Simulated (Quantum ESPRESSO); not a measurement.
# puckered SnS, 1 layer, stepped through biaxial strain, part 2 of 7

What law, if any, do the results for puckered SnS, 1 layer follow against biaxial strain?

Quantum ESPRESSO 7.5; plane-wave DFT, PBE, GBRV ultrasoft pseudopotentials.

So far. Step 2 (Variable-cell relaxation of the reference):  The last row is no step: it is a fresh SCF in the final cell with a new plane-wave basis, +23 meV from the row before, a sign that the cell is biased by the basis (Pulay stress).

### 3. Relaxing the ions, -4 %

m0.relax.in reads:

```
&control
  prefix = 'm0.relax'
  outdir = './out'
  pseudo_dir = './pseudo'
  nstep = 40
  forc_conv_thr = 0.0003
  calculation = 'relax'
  tstress = .true.
/
&system
  ibrav = 0
  nat = 4
  ntyp = 2
  ecutwfc = 50
  ecutrho = 250
  occupations = 'smearing'
  smearing = 'fd'
  degauss = 0.002
/
&electrons
  conv_thr = 1e-09
  mixing_beta = 0.4
  electron_maxstep = 120
  mixing_mode = 'plain'
/
&ions
/
ATOMIC_SPECIES
  Sn  118.7100  sn_pbe_v1.4.uspp.F.UPF
  S   32.0600  s_pbe_v1.4.uspp.F.UPF
CELL_PARAMETERS angstrom
  4.03811104224000 0.00000000000000 0.00000000000000
  0.00000000000000 3.88487635776000 0.00000000000000
  0.00000000000000 0.00000000000000 17.63760000000000
ATOMIC_POSITIONS crystal
  Sn  0.032223951400 0.000000000000 0.417620261500
  S   0.467776048600 0.500000000000 0.436210213000
  S   0.967776048600 0.000000000000 0.563789787000
  Sn  0.532223951400 0.500000000000 0.582379738500
K_POINTS automatic
  8 8 1 0 0 0
```

Run with:

```
$ OMP_NUM_THREADS=1 mpirun -n 4 pw.x -nk 4 -in m0.relax.in > m0.relax.out
```

The log of the run:

```text
[banner, memory and clock lines left out]
Program PWSCF v.7.5 starts
[citation notice left out]

[...]
Message from routine setup:
[...]
bravais-lattice index     =            0
     lattice parameter (alat)  =       7.6309  a.u.
     unit-cell volume          =    1867.2031 (a.u.)^3
     number of atoms/cell      =            4
     number of atomic types    =            2
     number of electrons       =        40.00
     number of Kohn-Sham states=           24
     kinetic-energy cutoff     =      50.0000  Ry
     charge density cutoff     =     250.0000  Ry
     scf convergence threshold =      1.0E-09
     mixing beta               =       0.4000
     number of iterations used =            8  plain     mixing
     energy convergence thresh.=      1.0E-04
     force convergence thresh. =      3.0E-04
     Exchange-correlation=  SLA  PW   PBX  PBC
                           (   1   4   3   4   0   0   0)
     nstep                     =           40

[...]
PseudoPot. # 1 for Sn read from file:
     ./pseudo/sn_pbe_v1.4.uspp.F.UPF
     Pseudo is Ultrasoft + core correction, Zval = 14.0
     Generated by new atomic code, or converted to UPF format
     Using radial grid of  891 points,  6 beta functions with:
                l(1) =   0
                l(2) =   0
                l(3) =   1
                l(4) =   1
                l(5) =   2
                l(6) =   2
     Q(r) pseudized with  8 coefficients,  rinner =    1.350   1.350   1.350
                                                       1.350   1.350

     PseudoPot. # 2 for S  read from file:
     ./pseudo/s_pbe_v1.4.uspp.F.UPF
     Pseudo is Ultrasoft + core correction, Zval =  6.0
     Generated by new atomic code, or converted to UPF format
     Using radial grid of  907 points,  6 beta functions with:
                l(1) =   0
                l(2) =   0
                l(3) =   1
                l(4) =   1
                l(5) =   2
                l(6) =   2
     Q(r) pseudized with  8 coefficients,  rinner =    1.300   1.300   1.300
                                                       1.300   1.300

     atomic species   valence    mass     pseudopotential
     Sn               14.00   118.71000     Sn( 1.00)
     S                 6.00    32.06000     S ( 1.00)

      4 Sym. Ops. (no inversion) found ( 2 have fractional translation)

[...]
number of k points=    25  Fermi-Dirac smearing, width (Ry)=  0.0020
[...]
Dense  grid:   124773 G-vectors     FFT dimensions: (  40,  40, 180)

     Smooth grid:    89161 G-vectors     FFT dimensions: (  36,  36, 160)

     Check: negative core charge=   -0.000002

     Initial potential from superposition of free atoms

     starting charge      37.9998, renormalised to      40.0000

     negative rho (up, down):  2.745E-04 0.000E+00
     Starting wfcs are   26 randomized atomic wfcs

     per-process dynamical memory:   111.4 Mb

     Self-consistent Calculation

     iteration #  1     ecut=    50.00 Ry     beta= 0.40
     Davidson diagonalization with overlap
     ethr =  1.00E-02,  avg # of iterations =  3.7

     negative rho (up, down):  9.865E-05 0.000E+00

     total energy              =    -366.57415943 Ry
     estimated scf accuracy    <       1.29157696 Ry

     iteration #  2     ecut=    50.00 Ry     beta= 0.40
[...]
negative rho (up, down):  1.887E-04 0.000E+00

[...]
total energy              =    -366.76146637 Ry
     estimated scf accuracy    <       0.10409766 Ry

     iteration #  3     ecut=    50.00 Ry     beta= 0.40
[...]
negative rho (up, down):  2.549E-04 0.000E+00

[...]
total energy              =    -366.78680926 Ry
     estimated scf accuracy    <       0.01161881 Ry

     iteration #  4     ecut=    50.00 Ry     beta= 0.40
[...]
negative rho (up, down):  3.096E-04 0.000E+00

[...]
total energy              =    -366.78801632 Ry
     estimated scf accuracy    <       0.00225975 Ry

     iteration #  5     ecut=    50.00 Ry     beta= 0.40
[...]
negative rho (up, down):  3.562E-04 0.000E+00

[...]
total energy              =    -366.78820665 Ry
     estimated scf accuracy    <       0.00038749 Ry

     iteration #  6     ecut=    50.00 Ry     beta= 0.40
[...]
negative rho (up, down):  3.665E-04 0.000E+00

[...]
total energy              =    -366.78829604 Ry
     estimated scf accuracy    <       0.00001735 Ry

[...]
iteration #  9     ecut=    50.00 Ry     beta= 0.40
[...]
negative rho (up, down):  3.766E-04 0.000E+00

[...]
total energy              =    -366.78831227 Ry
     estimated scf accuracy    <       0.00000025 Ry

     iteration # 10     ecut=    50.00 Ry     beta= 0.40
[...]
negative rho (up, down):  3.774E-04 0.000E+00

[...]
total energy              =    -366.78831234 Ry
     estimated scf accuracy    <          8.8E-09 Ry

     iteration # 11     ecut=    50.00 Ry     beta= 0.40
[...]
negative rho (up, down):  3.780E-04 0.000E+00

[...]
total energy              =    -366.78831235 Ry
     estimated scf accuracy    <          3.7E-09 Ry

     iteration # 12     ecut=    50.00 Ry     beta= 0.40
[...]
negative rho (up, down):  3.787E-04 0.000E+00

[...]
End of self-consistent calculation

          k = 0.0000 0.0000 0.0000 ( 11131 PWs)   bands (ev):

   -21.0757 -21.0587 -21.0479 -21.0445 -21.0381 -21.0139 -20.9933 -20.9875
   -20.9748 -20.9688 -14.0200 -12.3684  -6.3159  -4.4266  -3.8682  -3.6118
    -3.4662  -2.1983  -2.1495  -0.0546   1.1405   3.3620   3.4783   4.5394

          k = 0.0000 0.1299 0.0000 ( 11155 PWs)   bands (ev):

   -21.0702 -21.0545 -21.0476 -21.0473 -21.0399 -21.0144 -20.9943 -20.9857
   -20.9776 -20.9685 -13.9138 -12.3339  -6.6555  -4.7084  -4.1596  -3.5204
    -3.2421  -2.1500  -1.5610  -0.1518   1.2793   3.5275   3.7390   4.0127

[...]
the Fermi energy is     0.6882 ev

!    total energy              =    -366.78831235 Ry
     estimated scf accuracy    <          2.5E-10 Ry
     smearing contrib. (-TS)   =      -0.00000000 Ry
     internal energy E=F+TS    =    -366.78831235 Ry

     The total energy is F=E-TS. E is the sum of the following terms:
     one-electron contribution =   -1140.95315386 Ry
     hartree contribution      =     583.73005425 Ry
     xc contribution           =    -102.96053327 Ry
     ewald contribution        =     293.39532053 Ry

     convergence has been achieved in  12 iterations

     negative rho (up, down):  3.787E-04 0.000E+00

     Forces acting on atoms (cartesian axes, Ry/au):

     atom    1 type  1   force =    -0.01199265   -0.00000000   -0.01563936
     atom    2 type  2   force =     0.01199265    0.00000000    0.00091103
     atom    3 type  2   force =     0.01199265    0.00000000   -0.00091103
     atom    4 type  1   force =    -0.01199265    0.00000000    0.01563936

     Total force =     0.032652     Total SCF correction =     0.000050

     Computing stress (Cartesian axis) and pressure

     negative rho (up, down):  3.787E-04 0.000E+00
          total   stress  (Ry/bohr**3)                   (kbar)     P=       16.98
   0.00016282   0.00000000   0.00000000           23.95        0.00        0.00
   0.00000000   0.00017053   0.00000000            0.00       25.09        0.00
   0.00000000   0.00000000   0.00001294            0.00        0.00        1.90

     BFGS Geometry Optimization
     Energy error            =      1.1E-03 Ry
     Gradient error          =      1.6E-02 Ry/Bohr

     number of scf cycles    =   1
     number of bfgs steps    =   0

     energy             new  =    -366.7883123457 Ry

     new trust radius        =       0.0197082035 bohr
     new conv_thr            =       0.0000000010 Ry

ATOMIC_POSITIONS (crystal)
Sn               0.0306523654       -0.0000000000        0.4171510371
S                0.4693476346        0.5000000000        0.4362375464
S                0.9693476346        0.0000000000        0.5637624536
Sn               0.5306523654        0.5000000000        0.5828489629

[...]
NEW-OLD atomic charge density approx. for the potential

     Check: negative core charge=   -0.000002

     negative rho (up, down):  3.734E-04 0.000E+00

     per-process dynamical memory:   116.4 Mb

[...]
!    total energy              =    -366.78930824 Ry
[...]
Total force =     0.028417     Total SCF correction =     0.000065
[...]
number of bfgs steps    =   1
[...]
energy             new  =    -366.7893082399 Ry
[...]
WARNING: bfgs curvature condition failed, Theta= 0.921
     new trust radius        =       0.0216790238 bohr
[...]
!    total energy              =    -366.79025678 Ry
[...]
Total force =     0.024254     Total SCF correction =     0.000012
[...]
number of bfgs steps    =   2
[...]
energy             new  =    -366.7902567787 Ry
[...]
new trust radius        =       0.0325185357 bohr
[...]
!    total energy              =    -366.79142942 Ry
[...]
Total force =     0.019061     Total SCF correction =     0.000024
[...]
number of bfgs steps    =   3
[...]
energy             new  =    -366.7914294169 Ry
[...]
new trust radius        =       0.0487778036 bohr
[...]
!    total energy              =    -366.79271530 Ry
[...]
Total force =     0.013968     Total SCF correction =     0.000050
[...]
number of bfgs steps    =   4
[...]
energy             new  =    -366.7927152957 Ry
[...]
new trust radius        =       0.0731667054 bohr
[...]
!    total energy              =    -366.79385292 Ry
[...]
Total force =     0.012714     Total SCF correction =     0.000023
[...]
number of bfgs steps    =   5
[...]
energy             new  =    -366.7938529243 Ry
[...]
new trust radius        =       0.0565992444 bohr
[...]
!    total energy              =    -366.79438195 Ry
[...]
Total force =     0.013640     Total SCF correction =     0.000007
[...]
number of bfgs steps    =   6
[...]
energy             new  =    -366.7943819473 Ry
[...]
new trust radius        =       0.0558172201 bohr
[...]
!    total energy              =    -366.79478118 Ry
[...]
Total force =     0.012606     Total SCF correction =     0.000009
[...]
number of bfgs steps    =   7
[...]
energy             new  =    -366.7947811768 Ry
[...]
new trust radius        =       0.0515315998 bohr
[...]
Self-consistent Calculation

     iteration #  1     ecut=    50.00 Ry     beta= 0.40
     Davidson diagonalization with overlap
     c_bands:  1 eigenvalues not converged
     ethr =  1.00E-06,  avg # of iterations = 11.3

     negative rho (up, down):  3.259E-04 0.000E+00

     total energy              =    -366.79499837 Ry
     estimated scf accuracy    <       0.00033255 Ry

[...]
iteration #  8     ecut=    50.00 Ry     beta= 0.40
[...]
negative rho (up, down):  3.3
```

The job ended after 8.8 min (4 MPI ranks of Arm Neoverse V2, shared host; peak memory 0.93 GiB).

Step by step:

| step | energy less that of the first step (eV) | largest force (eV/Å) |
| --- | --- | --- |
| 1 | 0.0000 | 0.5067 |
| 2 | -0.0135 | 0.4379 |
| 3 | -0.0265 | 0.3675 |
| 4 | -0.0424 | 0.2727 |
| 5 | -0.0599 | 0.2034 |
| 6 | -0.0754 | 0.2272 |
| 7 | -0.0826 | 0.2311 |
| 8 | -0.0880 | 0.1902 |
| 9 | -0.0918 | 0.1215 |
| 10 | -0.0937 | 0.0700 |
| 11 | -0.0945 | 0.0053 |

The atoms that moved most (Å):

```csv
atom,dx,dy,dz,length
Sn1,-0.116,0.000,-0.119,0.166
Sn4,-0.116,0.000,0.119,0.166
S2,0.116,0.000,0.099,0.152
S3,0.116,0.000,-0.099,0.152
```

The relaxed structure:

```xyz
4
Lattice="4.0381 0.0000 0.0000 0.0000 3.8849 0.0000 0.0000 0.0000 17.6376" Properties=species:S:1:pos:R:3
Sn    0.0142    0.0000    7.2467
S     2.0049    1.9424    7.7928
S     4.0239    0.0000    9.8448
Sn    2.0333    1.9424   10.3909
```

The relaxation lowers the energy by 24 meV an atom.

Read from the output:

| Property | Result |
| --- | --- |
| free energy | -4990.5037 eV |
| Fermi energy | 0.6535 eV |

### 4. Ground state, -4 %

The self-consistent run of this member.

m0.scf.in reads:

```
&control
  prefix = 'm0.scf'
  outdir = './out'
  pseudo_dir = './pseudo'
  calculation = 'scf'
  tprnfor = .true.
/
&system
  ibrav = 0
  nat = 4
  ntyp = 2
  ecutwfc = 40
  ecutrho = 200
  occupations = 'smearing'
  smearing = 'fd'
  degauss = 0.002
  nbnd = 24
/
&electrons
  conv_thr = 1e-09
  mixing_beta = 0.4
  electron_maxstep = 120
  mixing_mode = 'plain'
/
ATOMIC_SPECIES
  Sn  118.7100  sn_pbe_v1.4.uspp.F.UPF
  S   32.0600  s_pbe_v1.4.uspp.F.UPF
CELL_PARAMETERS angstrom
  4.03811104224000 0.00000000000000 0.00000000000000
  0.00000000000000 3.88487635776000 0.00000000000000
  0.00000000000000 0.00000000000000 17.63760000000000
ATOMIC_POSITIONS crystal
  Sn  0.003517218800 0.000000000000 0.410868449100
  S   0.496482781200 0.500000000000 0.441827772200
  S   0.996482781200 0.000000000000 0.558172227800
  Sn  0.503517218800 0.500000000000 0.589131550900
K_POINTS automatic
  8 8 1 0 0 0
```

Run with:

```
$ OMP_NUM_THREADS=1 mpirun -n 4 pw.x -nk 4 -in m0.scf.in > m0.scf.out
```

The log of the run:

```text
[banner, memory and clock lines left out]
Program PWSCF v.7.5 starts
[citation notice left out]

[...]
Message from routine setup:
[...]
bravais-lattice index     =            0
     lattice parameter (alat)  =       7.6309  a.u.
     unit-cell volume          =    1867.2031 (a.u.)^3
     number of atoms/cell      =            4
     number of atomic types    =            2
     number of electrons       =        40.00
     number of Kohn-Sham states=           24
     kinetic-energy cutoff     =      40.0000  Ry
     charge density cutoff     =     200.0000  Ry
     scf convergence threshold =      1.0E-09
     mixing beta               =       0.4000
     number of iterations used =            8  plain     mixing
     Exchange-correlation=  SLA  PW   PBX  PBC
                           (   1   4   3   4   0   0   0)

[...]
PseudoPot. # 1 for Sn read from file:
     ./pseudo/sn_pbe_v1.4.uspp.F.UPF
     Pseudo is Ultrasoft + core correction, Zval = 14.0
     Generated by new atomic code, or converted to UPF format
     Using radial grid of  891 points,  6 beta functions with:
                l(1) =   0
                l(2) =   0
                l(3) =   1
                l(4) =   1
                l(5) =   2
                l(6) =   2
     Q(r) pseudized with  8 coefficients,  rinner =    1.350   1.350   1.350
                                                       1.350   1.350

     PseudoPot. # 2 for S  read from file:
     ./pseudo/s_pbe_v1.4.uspp.F.UPF
     Pseudo is Ultrasoft + core correction, Zval =  6.0
     Generated by new atomic code, or converted to UPF format
     Using radial grid of  907 points,  6 beta functions with:
                l(1) =   0
                l(2) =   0
                l(3) =   1
                l(4) =   1
                l(5) =   2
                l(6) =   2
     Q(r) pseudized with  8 coefficients,  rinner =    1.300   1.300   1.300
                                                       1.300   1.300

     atomic species   valence    mass     pseudopotential
     Sn               14.00   118.71000     Sn( 1.00)
     S                 6.00    32.06000     S ( 1.00)

      4 Sym. Ops. (no inversion) found ( 2 have fractional translation)

[...]
number of k points=    25  Fermi-Dirac smearing, width (Ry)=  0.0020
[...]
Dense  grid:    89161 G-vectors     FFT dimensions: (  36,  36, 160)

     Smooth grid:    63853 G-vectors     FFT dimensions: (  32,  30, 135)

     Initial potential from superposition of free atoms

     starting charge      37.9998, renormalised to      40.0000

     negative rho (up, down):  2.737E-04 0.000E+00
     Starting wfcs are   26 randomized atomic wfcs

     per-process dynamical memory:    81.7 Mb

     Self-consistent Calculation

     iteration #  1     ecut=    40.00 Ry     beta= 0.40
     Davidson diagonalization with overlap
     ethr =  1.00E-02,  avg # of iterations =  4.0

     negative rho (up, down):  3.346E-05 0.000E+00

     total energy              =    -366.61286446 Ry
     estimated scf accuracy    <       1.30792204 Ry

     iteration #  2     ecut=    40.00 Ry     beta= 0.40
[...]
negative rho (up, down):  6.876E-06 0.000E+00

[...]
total energy              =    -366.74382645 Ry
     estimated scf accuracy    <       0.10884942 Ry

     iteration #  3     ecut=    40.00 Ry     beta= 0.40
[...]
negative rho (up, down):  3.937E-06 0.000E+00

[...]
total energy              =    -366.78002351 Ry
     estimated scf accuracy    <       0.01029838 Ry

     iteration #  4     ecut=    40.00 Ry     beta= 0.40
[...]
negative rho (up, down):  1.451E-05 0.000E+00

[...]
total energy              =    -366.78226939 Ry
     estimated scf accuracy    <       0.00138276 Ry

     iteration #  5     ecut=    40.00 Ry     beta= 0.40
[...]
c_bands:  1 eigenvalues not converged
[...]
negative rho (up, down):  3.165E-05 0.000E+00

[...]
total energy              =    -366.78252818 Ry
     estimated scf accuracy    <       0.00027022 Ry

     iteration #  6     ecut=    40.00 Ry     beta= 0.40
[...]
negative rho (up, down):  3.325E-05 0.000E+00

[...]
total energy              =    -366.78257946 Ry
     estimated scf accuracy    <       0.00001444 Ry

[...]
iteration #  9     ecut=    40.00 Ry     beta= 0.40
[...]
negative rho (up, down):  4.030E-05 0.000E+00

[...]
total energy              =    -366.78259021 Ry
     estimated scf accuracy    <       0.00000004 Ry

     iteration # 10     ecut=    40.00 Ry     beta= 0.40
[...]
negative rho (up, down):  4.108E-05 0.000E+00

[...]
total energy              =    -366.78259023 Ry
     estimated scf accuracy    <          7.7E-09 Ry

     iteration # 11     ecut=    40.00 Ry     beta= 0.40
[...]
negative rho (up, down):  4.158E-05 0.000E+00

[...]
total energy              =    -366.78259023 Ry
     estimated scf accuracy    <          2.8E-09 Ry

     iteration # 12     ecut=    40.00 Ry     beta= 0.40
[...]
negative rho (up, down):  4.236E-05 0.000E+00

[...]
End of self-consistent calculation

          k = 0.0000 0.0000 0.0000 (  8019 PWs)   bands (ev):

   -21.0907 -21.0869 -21.0592 -21.0554 -21.0392 -21.0150 -21.0111 -21.0075
   -20.9986 -20.9936 -13.7656 -11.9808  -6.5205  -4.3197  -3.7759  -3.5518
    -3.1324  -1.9885  -1.6357  -0.0156   1.1925   3.2533   3.9529   4.5860

          k = 0.0000 0.1299 0.0000 (  7993 PWs)   bands (ev):

   -21.0863 -21.0827 -21.0616 -21.0582 -21.0370 -21.0143 -21.0117 -21.0066
   -21.0006 -20.9938 -13.6615 -11.9574  -6.7643  -4.5313  -4.0231  -3.4188
    -3.0059  -1.8959  -1.2081  -0.1534   1.3618   3.2935   4.0043   4.3113

[...]
the Fermi energy is     0.6568 ev

!    total energy              =    -366.78259024 Ry
     estimated scf accuracy    <          1.3E-10 Ry
     smearing contrib. (-TS)   =      -0.00000000 Ry
     internal energy E=F+TS    =    -366.78259024 Ry

     The total energy is F=E-TS. E is the sum of the following terms:
     one-electron contribution =   -1109.61348647 Ry
     hartree contribution      =     568.10966734 Ry
     xc contribution           =    -102.86363339 Ry
     ewald contribution        =     277.58486228 Ry

     convergence has been achieved in  12 iterations

     negative rho (up, down):  4.236E-05 0.000E+00

     Forces acting on atoms (cartesian axes, Ry/au):

     atom    1 type  1   force =     0.00012163   -0.00000000    0.00018311
     atom    2 type  2   force =    -0.00012163    0.00000000   -0.00011192
     atom    3 type  2   force =    -0.00012163    0.00000000    0.00011192
     atom    4 type  1   force =     0.00012163    0.00000000   -0.00018311

     Total force =     0.000389     Total SCF correction =     0.000014

[...]
```

It took 31 s on 4 MPI ranks; peak memory 0.51 GiB.

Read from the output:

- free energy: -4990.3314 eV
- Fermi energy: 0.6568 eV
- valence top, on the run's zero: 0.06735 eV
- conduction bottom, on the run's zero: 1.192 eV
- gap by band count: 1.125 eV

(Continued in part 3 of 7.)

[Logs are printed without paths, hosts, clocks, repeated set-up lines and the standing remarks that a program may print on its own settings, such as how far it seeks lower states.]

[Hosts, paths, dates, database ids (printed as entryN), source tags and the programs' standing remarks are cut or masked in the printed files.]

[Maps of the electrostatic potential energy from the unnamed code leave out the sawtooth potential of an applied field or a dipole correction, so their vacuum need not be flat; planar profiles and work functions include it.]
